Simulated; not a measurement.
## SnGe (model cell, started as rocksalt type), mode at q = (0, -0.5, -0.5) of 11.0i cm⁻¹, pattern of space group no. 59: energy from the parent against largest atomic shift, fitted and tested on a withheld row

System: SnGe (model cell, started as rocksalt type), mode at q = (0, -0.5, -0.5) of 11.0i cm⁻¹, pattern of space group no. 59, 2 Sn and 2 Ge in the cell. Cell as run: a = 4.033, b = 4.033, c = 5.704 Å, angles 90.0, 90.0, 90.0°, 4 atoms. From the study “What SnGe (model cell, started as rocksalt type) distorts into”.

Method: DFT PBEsol, scalar-relativistic, plane waves, PAW. Settings shared by all rows: cutoff 420 eV, Methfessel-Paxton occupations, smearing width 0.15 eV. How so shallow a well moves with the k mesh was not tested. Each path keeps the symmetry of its pattern, so a lower phase may lie along a pattern not tried. Spin-orbit coupling is left out, which can matter for the heavy elements here. The starting cell was built on a prototype and not taken from a measurement, so the phase need not exist.

Results; the value marked ? is withheld:

```
largest atomic shift (Å)  energy from the parent (meV/atom)
                       0                               0.00
                    0.04                              -0.08
                    0.08                              -0.31
                    0.14                              -0.66
                    0.22                              -0.62
                    0.32                                  ?
                    0.45                              11.46
```

Fit the rows given and predict the energy from the parent at largest atomic shift = 0.32 Å.

**Law.** Measured from the parent, where it is zero, the energy is expanded in even powers of the amplitude, as for a mode whose two signs are alike. In symbols, E = c2 u² + c4 u⁴ + c6 u⁶, with energy from the parent in meV/atom.

**Fit.** Least squares on 5 rows gives c2 = -50.4129, c4 = 855.944 and c6 = -1617.39.

```
largest atomic shift (Å)  computed     fit  computed − fit
                    0.04     -0.08  -0.078          -0.002
                    0.08     -0.31  -0.288          -0.022
                    0.14     -0.66  -0.671           0.011
                    0.22     -0.62  -0.618          -0.002
                    0.45     11.46  11.460           0.000
```

The quadratic term is negative, so the parent is unstable along this mode; the fit's minimum lies at u = 0.18 Å, 0.79 meV/atom down.

**Prediction.** At largest atomic shift = 0.32 Å the law predicts 2.076 meV/atom. The computed value is 1.39 meV/atom, 0.686 below the prediction. The row lies between fitted rows, so this is an interpolation. The miss is 62 times the rms residual of the fit, 0.011.

So the prediction fails: the law follows the fitted rows but not this one.

Measured cost of this study's runs, whether or not they are used above (PBEsol, SnGe, cutoff 420 eV), all on 4 threads of Arm Neoverse N1, shared host:

| run | atoms | k-mesh | q-mesh | runs | wall time |
| --- | --- | --- | --- | --- | --- |
| SCF | 2 | 6×6×6 | – | 1 | 0.98 s |
| cell relaxation | 2 | 6×6×6 | – | 1 | 3.9 s |
| cell relaxation | 2 | 12×12×12 | – | 2 | 6.5 to 8.7 s each |
| DFPT phonons | 2 | 12×12×12 | – | 1 | 23 s |
| DFPT phonons | 2 | 12×12×12 | 4×4×4 | 1 | 11 min |
| SCF | 4 | 10×10×6 | – | 7 | 7.7 to 14 s each |

[Logs are printed without paths, hosts, clocks, repeated set-up lines and the standing remarks that a program may print on its own settings, such as how far it seeks lower states.]

[Hosts, paths, dates, database ids (printed as entryN), source tags and the programs' standing remarks are cut or masked in the printed files.]
